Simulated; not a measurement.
# From PBEsol to G0W0: HfS2/HfS2 (1T bilayer), part 2 of 2

How far does one-shot GW move the PBEsol gap of HfS2/HfS2 (1T bilayer)?

PBEsol, then G0W0 on it, plane waves, PAW. Known limits of the many-body steps: finite bands, screening cutoff and k mesh; no spin-orbit coupling in G0W0.

So far. Step 3 (Bands along the symmetry lines): Over mesh and path the gap is 0.900 eV, from k = Γ to k = (0.500, 0.000, 0.000). The least direct gap found is 1.878 eV, at k = (0.300, 0.000, 0.000).

### 4. G0W0 on the 6×6×1 mesh

G0W0 replaces the xc potential by a self-energy built once from the orbitals of the start. Levels are corrected in the window of bands that the input names, at points of the mesh.

This step: G0W0 on PBEsol, plane waves, PAW; PAW set soft_1.

The input, input.yaml:

```yaml
crystal:
  lattice:
    - [3.5640158242, 0.0, 0.0]
    - [-1.7820079121, 3.0865282433, 0.0]
    - [0.0, 0.0, 40.2]
  atoms:
    - { symbol: Hf, position: [0.0, 0.0, 0.4303632353] }
    - { symbol: S, position: [0.3333333333, 0.6666666667, 0.4665628858] }
    - { symbol: S, position: [0.6666666667, 0.3333333333, 0.3941438441] }
    - { symbol: Hf, position: [0.0, 0.0, 0.5696367647] }
    - { symbol: S, position: [0.3333333333, 0.6666666667, 0.6058561559] }
    - { symbol: S, position: [0.6666666667, 0.3333333333, 0.5334371142] }
  periodic: [true, true, false]
kpoints:
  mp_grid: { grid: [6, 6, 1] }
hamiltonian:
  xc: pbesol
  pseudopotentials: { kind: paw, paw: { folder: soft_1 }, xc_functional: pbe }
scf:
  occupations: { method: fixed }
  convergence: { dr2_threshold: 1.0e-10 }
gw:
  n_empty_bands: 652
  ecut_chi: 75.0
  qp_bands: [v2, c2]
  qp_kpoints: band_edges
  screening: { model: contour_deformation }
```

Started as:

```bash
$ dft run input.yaml --threads 8 --pin off --max-ram 17510MiB --backend cpu --events-out ev --progress --plain --runs-dir out
```

Numbers of over 12 decimals in the logs are rounded to 6 here.

The program printed:

```text
[...]
Crystal: 6 atoms, lattice volume = 442.218 Å³
Basis set: ecut = 420 eV, 8505 PW (Γ)
Bands: 46, of which v1, the nominal top of the filled ones, is band 38 counted from 1 (37 counted from 0)
Symmetry: 12 space group operations
[...]
k-points: 7 of 36
[...]
SCF iter   1: F=—  HF=-34748.135151 eV  |F-HF|=—  |Δ(HF+E_count)|=         —  Δρ=2.69e-2  dr2=4.75e0  ethr=3.10e-3  ⟨swp⟩=7.0  Hψ=1596  notcnv=0  defer=39
[...]
SCF iter  14: F=-34746.598816 eV  HF=-34746.598816 eV  |F-HF|=2.91e-11  |Δ(HF+E_count)|=  2.91e-11  Δρ=5.64e-8  dr2=1.88e-11  ethr=1.00e-12  ⟨swp⟩=22.6  Hψ=2332  notcnv=0
SCF 1 converged in 14 iterations: F = -34746.598816 eV  dr2 = 1.88e-11
[...]
G₀W₀ screening: q 1/7
[... further progress lines ...]
SCF converged after 14 iterations
Free energy (F): -34746.598816 eV
[...]
Internal energy: -34746.598816 eV  (E = F + TS)
E sigma→0 (E₀):  -34746.598816 eV
Fermi energy:    -6.195290 eV
[...]
--- Band table (eV; the first three rows and the last of 7) ---
  k-point 0: bands = [... 34 lower, -6.3240, -6.3240, -6.1953, -6.1953, -4.3166, -4.3166, -4.2757, -4.2757, ... 4 higher]
  k-point 1: bands = [... 34 lower, -7.1053, -6.9822, -6.8124, -6.4787, -4.4832, -4.4541, -3.4690, -3.4544, ... 4 higher]
  k-point 2: bands = [... 34 lower, -7.6121, -7.4479, -7.2470, -6.9918, -5.0812, -5.0079, -2.5283, -2.4496, ... 4 higher]
  k-point 6: bands = [... 34 lower, -8.4103, -8.1611, -8.1611, -7.9977, -3.5376, -3.3999, -2.8433, -2.8433, ... 4 higher]
--- G₀W₀: contour deformation, 7 samples at zero and on the imaginary axis and 1 off it, 36 q-points, 652 empty bands' worth ---
  eigenvalues of the whole cell's RPA ε∞ on this k-mesh (on a slab, of 1 + 4πα/V) = 1.2314, 4.6868, 4.6868; static W/v taken at q = 0 is 0.388203
  bands read: the sum over 690 bands ends inside a degenerate multiplet in 1 slot, whose members it reads at an even weight; the widest, k=6: bands 690 to 691 (counted from 1) at 1/2 each
  gw.qp_kpoints: band_edges: 4 of 7 stored k-points solved, in 1 pass; an edge of the gap read off the rows below is read off those points alone
    valence top: of the k-points left out ik 4 came nearest to being solved in a further pass, in band 38 (counted from 1, as in the quasiparticle table): it holds the edge there only if its correction is more favourable than any solved in that band by at least 0.688 eV; those differ by 0.078 eV
    conduction bottom: of the k-points left out ik 5 came nearest to being solved in a further pass, in band 39 (counted from 1, as in the quasiparticle table): it holds the edge there only if its correction is more favourable than any solved in that band by at least 0.948 eV; those differ by 0.148 eV
    ik  band        ε_KS         Σx   Σc(E_QP)       V_xc       Z   E_QP_lin       E_QP  E_QP is
     0    37     -6.1953   -18.7015     1.7967   -16.5087  0.7323    -6.5957    -6.5913  root
     0    38     -6.1953   -18.7015     1.7967   -16.5087  0.7323    -6.5957    -6.5913  root
     0    39     -4.3166   -10.8485    -4.5148   -16.1020  0.7362    -3.5581    -3.5779  root
     0    40     -4.3166   -10.8485    -4.5148   -16.1020  0.7362    -3.5581    -3.5779  root
     1    37     -6.8124   -18.1865     1.7409   -16.0662  0.7284    -7.1963    -7.1919  root
     1    38     -6.4787   -18.1126     1.9512   -15.7538  0.7242    -6.8914    -6.8863  root
     1    39     -4.4832   -10.5669    -4.2445   -15.4872  0.7380    -3.7915    -3.8074  root
     1    40     -4.4541   -10.5865    -4.2908   -15.5571  0.7364    -3.7579    -3.7744  root
     2    37     -7.2470   -18.4749     2.1189   -15.9130  0.7230    -7.6962    -7.6900  root
     2    38     -6.9918   -18.1868     2.1520   -15.6098  0.7177    -7.4232    -7.4168  root
     2    39     -5.0812   -10.2068    -3.9389   -14.7633  0.7423    -4.4520    -4.4637  root
     2    40     -5.0079   -10.3800    -3.8773   -14.8740  0.7410    -4.3794    -4.3913  root
     3    37     -7.3001   -18.1505     2.2638   -15.4360  0.7148    -7.7584    -7.7507  root
     3    38     -7.2234   -18.7458     2.2779   -15.9939  0.7232    -7.7047    -7.6973  root
     3    39     -5.2955   -10.3783    -3.7338   -14.7027  0.7420    -4.6947    -4.7050  root
     3    40     -5.2115   -10.5368    -3.6919   -14.8225  0.7407    -4.6070    -4.6176  root
```

It took 5.1 min on 8 threads of Arm Neoverse V1, shared host; peak memory 8.6 GiB; 39 min of CPU time.

Numbers from this step:

```yaml
bands_summed: 690
plane_waves_in_the_screening_matrix: 711
q_points_in_the_mesh: 36
g0w0_gap_over_the_corrected_points: 1.886 eV
k_of_the_valence_top: 0, 0, 0
k_of_the_conduction_bottom: 0, -0.5, 0
starting_gap_on_the_mesh: 0.8998 eV
z_at_the_valence_top: 0.7323
z_at_the_conduction_bottom: 0.7420
least_direct_g0w0_gap_over_the_corrected_points: 2.953 eV
```

Over 4 of 7 irreducible mesh points the G0W0 gap is 1.886 eV, from k = Γ to k = (0.000, -0.500, 0.000). The PBEsol gap of this run on the mesh is 0.900 eV. The two states that bound the G0W0 gap lie that far apart at the start, so the correction of the gap is 1.886 − 0.900 = +0.986 eV.

Labels follow the order of the start: v1 is the top filled band, c1 the lowest empty one; levels that stay degenerate share a row, the window can cut a multiplet, doubted levels are not marked in this list, bands outside the window were not corrected, and the list may be a part of the corrected levels. The levels before and after the correction (eV, zero at the valence-band top of each column):

```
           conduction bottom  valence top
Kohn-Sham               0.90         0.00
     G0W0               1.89         0.00
```

```
                   level  occupation  energy (eV)
Kohn-Sham        Γ v2-v1           2        0.000
Kohn-Sham        Γ c1-c2           0        1.879
Kohn-Sham  (0 -0.5 0) v2           2       -1.105
Kohn-Sham  (0 -0.5 0) v1           2       -1.028
Kohn-Sham  (0 -0.5 0) c1           0        0.900
Kohn-Sham  (0 -0.5 0) c2           0        0.984
     G0W0        Γ v2-v1           2        0.000
     G0W0        Γ c1-c2           0        3.013
     G0W0  (0 -0.5 0) v2           2       -1.159
     G0W0  (0 -0.5 0) v1           2       -1.106
     G0W0  (0 -0.5 0) c1           0        1.886
     G0W0  (0 -0.5 0) c2           0        1.974
```

The parts of the quasiparticle energy for the two states that bound the G0W0 gap, in eV on the run's own scale (QP = start + Σx + Σc − Vxc, with Σc at the quasiparticle energy):

```
             edge                       k  band   start       Σx      Σc      Vxc      Z      QP
      valence top                       Γ    37  −6.195  −18.701   1.797  −16.509  0.732  −6.591
conduction bottom  (0.000, -0.500, 0.000)    39  −5.295  −10.378  −3.734  −14.703  0.742  −4.705
```

### 5. Spin-orbit coupling

This run has two-component orbitals with spin-orbit coupling.

This step: DFT, PBEsol with spin-orbit coupling, plane waves, PAW; PAW set soft_1.

input.yaml: that of step 4 with these lines changed.

```diff
@@ -15,13 +15,21 @@
   mp_grid: { grid: [6, 6, 1] }
+  band_path:
+    path:
+      - [0.0, 0.0, 0.0]
+      - [0.5, 0.0, 0.0]
+      - [0.3333333333, 0.3333333333, 0.0]
+      - [0.3, 0.0, 0.0]
+    npoints: 1
 hamiltonian:
   xc: pbesol
-  pseudopotentials: { kind: paw, paw: { folder: soft_1 }, xc_functional: pbe }
+  pseudopotentials: { kind: paw_fr, paw: { folder: soft_1 }, xc_functional: pbe }
 scf:
-  occupations: { method: fixed }
-  convergence: { dr2_threshold: 1.0e-10 }
-gw:
-  n_empty_bands: 652
-  ecut_chi: 75.0
-  qp_bands: [v2, c2]
-  qp_kpoints: band_edges
-  screening: { model: contour_deformation }
+  occupations: { method: fermi_dirac, width: 0.02 }
+  n_extra_bands: 12
+magnetization:
+  noncollinear: true
+  spin_orbit: true
+output:
+  eigenvalues: true
+  forces: true
+  stress: true
```

The program printed:

```text
[...]
non-collinear run that drives no moment, with spin-orbit: no starting moment large enough to seed its density (crystal.atoms[].spin), no starting occupations that ask for one, no magnetisation constraint and no magnetic field, so the semilocal B_xc is pinned to zero
Crystal: 6 atoms, lattice volume = 442.218 Å³
Basis set: ecut = 420 eV, 8505 PW (Γ), exchange–correlation on 48×48×540 points (8 copies of the dense FFT grid, shifted against one another)
Bands: 88, of which v1, the nominal top of the filled ones, is band 76 counted from 1 (75 counted from 0)
Symmetry: 12 space group operations + 12 with time reversal
[...]
k-points: 7 of 36
Projection manifold: j_resolved (fully-relativistic pseudo-atomic orbitals)
[...]
SCF iter   1: F=—  HF=-34784.599339 eV  |F-HF|=—  |Δ(HF+E_count)|=         —  Δρ=2.69e-2  dr2=4.73e0  dr2_m=0.00e0 (ungated)  ethr=3.10e-3  |M|=0.00e0 ∫|m|=0.00e0 μB  |m|>n=0.0e0 m-floor=0.0e0 τ_xc=0.0e0  β_m=0.30  ⟨swp⟩=12.3  Hψ=2159  notcnv=0
[...]
spin=Noncollinear: Resta preconditioning applied to the charge; magnetization (m_x, m_y, m_z) channels mix plain (no charge-response kernel on spin).
SCF iter   2: F=—  HF=-34783.470816 eV  |F-HF|=—  |Δ(HF+E_count)|=    1.13e0  Δρ=1.57e-2  dr2=1.38e0  dr2_m=0.00e0 (ungated)  ethr=3.10e-3  |M|=0.00e0 ∫|m|=0.00e0 μB  |m|>n=0.0e0 m-floor=0.0e0 τ_xc=0.0e0  β_m=0.46  ⟨swp⟩=3.6  Hψ=579  notcnv=0  defer=48
[...]
SCF iter  11: F=-34783.083620 eV  HF=-34783.083621 eV  |F-HF|=3.44e-8  |Δ(HF+E_count)|=   7.56e-8  Δρ=2.26e-6  dr2=2.67e-8  dr2_m=0.00e0 (ungated)  ethr=1.32e-10  |M|=0.00e0 ∫|m|=0.00e0 μB  |m|>n=0.0e0 m-floor=0.0e0 τ_xc=0.0e0  ⟨swp⟩=19.9  Hψ=2599  notcnv=0
SCF 1 converged in 11 iterations: F = -34783.083620 eV  dr2 = 2.67e-8
[...]
SCF converged after 11 iterations
Magnetization: |M| = 0.0000 μB,  M = (+0.0000, +0.0000, +0.0000) μB
Absolute magnetization: 0.0000 μB (∫|m|)
  site 0: m = (+0.0000, +0.0000, +0.0000) μB, |m| = 0.0000 μB  (R = 1.04 Å)
  site 1: m = (+0.0000, +0.0000, +0.0000) μB, |m| = 0.0000 μB  (R = 1.04 Å)
  site 2: m = (+0.0000, +0.0000, +0.0000) μB, |m| = 0.0000 μB  (R = 1.04 Å)
  site 3: m = (+0.0000, +0.0000, +0.0000) μB, |m| = 0.0000 μB  (R = 1.04 Å)
  site 4: m = (+0.0000, +0.0000, +0.0000) μB, |m| = 0.0000 μB  (R = 1.04 Å)
  site 5: m = (+0.0000, +0.0000, +0.0000) μB, |m| = 0.0000 μB  (R = 1.04 Å)
Free energy (F): -34783.083620 eV
[...]
Internal energy: -34783.083620 eV  (E = F + TS)
E sigma→0 (E₀):  -34783.083620 eV
Fermi energy:    -5.718580 eV
[...]
--- Forces (eV/Å), atoms counted from 1 ---
  atom   1  Hf     0.00000000     0.00000000    -0.07735735
  atom   2  S      0.00000000     0.00000000    -0.04857929
  atom   3  S      0.00000000    -0.00000000    -0.03970281
  atom   4  Hf    -0.00000000    -0.00000000     0.07735735
  atom   5  S     -0.00000000     0.00000000     0.03970281
  atom   6  S      0.00000000    -0.00000000     0.04857929
  max |Σ_I F_I| component: 2.78e-17 eV/Å
--- 2D stress c σ (N/m, compression-positive) ---
        2.104791      -0.000000       0.000000
       -0.000000       2.104791       0.000000
        0.000000       0.000000       0.000000
  P = ½ c Tr σ = 2.1048 N/m
--- Band table (eV; the first three rows and the last of 7) ---
  k-point 0: bands = [... 72 lower, -6.2532, -6.2532, -6.1256, -6.1256, -4.3280, -4.3280, -4.3071, -4.3071, ... 8 higher]
  k-point 1: bands = [... 72 lower, -6.8155, -6.8155, -6.4679, -6.4679, -4.4803, -4.4803, -4.4511, -4.4511, ... 8 higher]
  k-point 2: bands = [... 72 lower, -7.2716, -7.2716, -6.9636, -6.9636, -5.0744, -5.0744, -5.0016, -5.0016, ... 8 higher]
  k-point 6: bands = [... 72 lower, -8.1561, -8.1561, -7.9736, -7.9736, -3.5395, -3.5395, -3.4093, -3.4093, ... 8 higher]
```

Elapsed: 26 s, on 8 threads; peak memory 3.1 GiB; 3 min of CPU time.

This step gave:

* gap: 0.8362 eV
* valence top at: Γ
* conduction bottom at: M
* least direct gap: 1.798 eV
* cell height: 40.2 Å
* thickness between outer atoms: 8.511 Å
* ionisation potential (top face): 6.126 eV
* electron affinity (top face): 5.289 eV

Over mesh and listed points the gap is 0.836 eV, from k = Γ to k = (0.500, 0.000, 0.000). The least direct gap found is 1.798 eV, at k = Γ. PBEsol+SOC against PBEsol: 0.836 − 0.900 = −0.064 eV, with the same mesh, set of files (read in its fully relativistic form for the spin-orbit run) and cutoff, and both edges at the same k points. The spin-orbit run sees mesh and listed points alone, so its gap is an upper bound: the coupling can move an edge off these points, and the change over the zone, its sign included where it is small, is not known.

### 6. Side by side

Each gap is the least one over the points named; times are wall times on shared hosts, not benchmarks. A G0W0 time includes the run's own self-consistent start. Runs with listed points see these and the mesh alone, so an edge that moves elsewhere is missed. Rows marked * are further runs, not shown as steps, whose inputs differ from the G0W0 step on the same start in the columns given; solver thresholds can differ too. Symmetry makes (0.500, 0.000, 0.000) and (0.000, -0.500, 0.000) one point.

```
       level   mesh       files, cutoff  bands summed, screening                          points  gap (eV)  valence top       conduction bottom  least direct gap (eV)     time
      PBEsol  6×6×1  soft_1 PAW, 420 eV                        -                   mesh and path     0.900            Γ   (0.500, 0.000, 0.000)                  1.878    4.7 s
  PBEsol+SOC  6×6×1  soft_1 PAW, 420 eV                        -          mesh and listed points     0.836            Γ   (0.500, 0.000, 0.000)                  1.798     26 s
G0W0@PBEsol*  6×6×1  soft_1 PAW, 420 eV               301, 41 eV  4 of 7 irreducible mesh points     1.805            Γ  (0.000, -0.500, 0.000)                  2.912     65 s
 G0W0@PBEsol  6×6×1  soft_1 PAW, 420 eV               690, 75 eV  4 of 7 irreducible mesh points     1.886            Γ  (0.000, -0.500, 0.000)                  2.953  5.1 min
```

### 7. What came out

```json
{
  "PBEsol gap over mesh and path": "0.900 eV, from k = Γ to k = (0.500, 0.000, 0.000)",
  "G0W0@PBEsol gap over 4 of 7 irreducible mesh points": "1.886 eV, from k = Γ to k = (0.000, -0.500, 0.000)",
  "PBEsol+SOC gap over mesh and listed points": "0.836 eV",
  "GW settings": "6×6×1 mesh, 652 empty bands, screening to 75 eV, PAW set soft_1 files",
  "known limits": "finite bands, screening cutoff and k mesh; no spin-orbit coupling in G0W0"
}
```

What this shows: Over 4 of 7 irreducible mesh points the G0W0 gap is 1.886 eV, from k = Γ to k = (0.000, -0.500, 0.000). The PBEsol gap of this run on the mesh is 0.900 eV. The two states that bound the G0W0 gap lie that far apart at the start, so the correction of the gap is 1.886 − 0.900 = +0.986 eV. The valence state moves by −6.591 − (−6.195) = −0.396 eV and the conduction state by −4.705 − (−5.295) = +0.590 eV, on the run's own scale; with 301 bands the edge states move by −0.094 and +0.811 eV, so the split between the edges depends on the bands and cutoff. Both edges that PBEsol shows over mesh and path lie at k points where levels were corrected. Levels at other points were not corrected, so a lower G0W0 gap elsewhere in the zone is not ruled out. From 301 bands and 41 eV to 690 bands and 75 eV the gap moves by 1.886 − 1.805 = +0.081 eV; bands and screening cutoff rise together, so their parts are not told apart. Two runs can't test a law of convergence, so the limit is not known. PBEsol+SOC against PBEsol: 0.836 − 0.900 = −0.064 eV, with the same mesh, set of files (read in its fully relativistic form for the spin-orbit run) and cutoff, and both edges at the same k points. The spin-orbit run sees mesh and listed points alone, so its gap is an upper bound: the coupling can move an edge off these points, and the change over the zone, its sign included where it is small, is not known. What spin-orbit coupling does to the G0W0 levels was not computed, so no sum with the G0W0 gap is formed. The G0W0 runs are scalar-relativistic. No pair of G0W0 runs that differ in the mesh alone is shown (6×6×1 is a supercell whose nearest images lie 21 Å apart), so the error from the mesh is not known here. G0W0 is shown with one set of atomic data (soft_1 PAW), so the error from the files is not known here.

[Paths, hosts, dates, memory and timing lines, banners, echoed tables and standing remarks are left out of the program output.]

[Logs are printed without paths, hosts, clocks, repeated set-up lines and the standing remarks that a program may print on its own settings, such as how far it seeks lower states.]

[Runs of the session that timed out or met a known fault of the program may be left out.]

[Cells called generated may have been cut or substituted from an entry of the Crystallography Open Database or the Materials Project.]

[Hosts, paths, dates, database ids (printed as entryN), source tags and the programs' standing remarks are cut or masked in the printed files.]
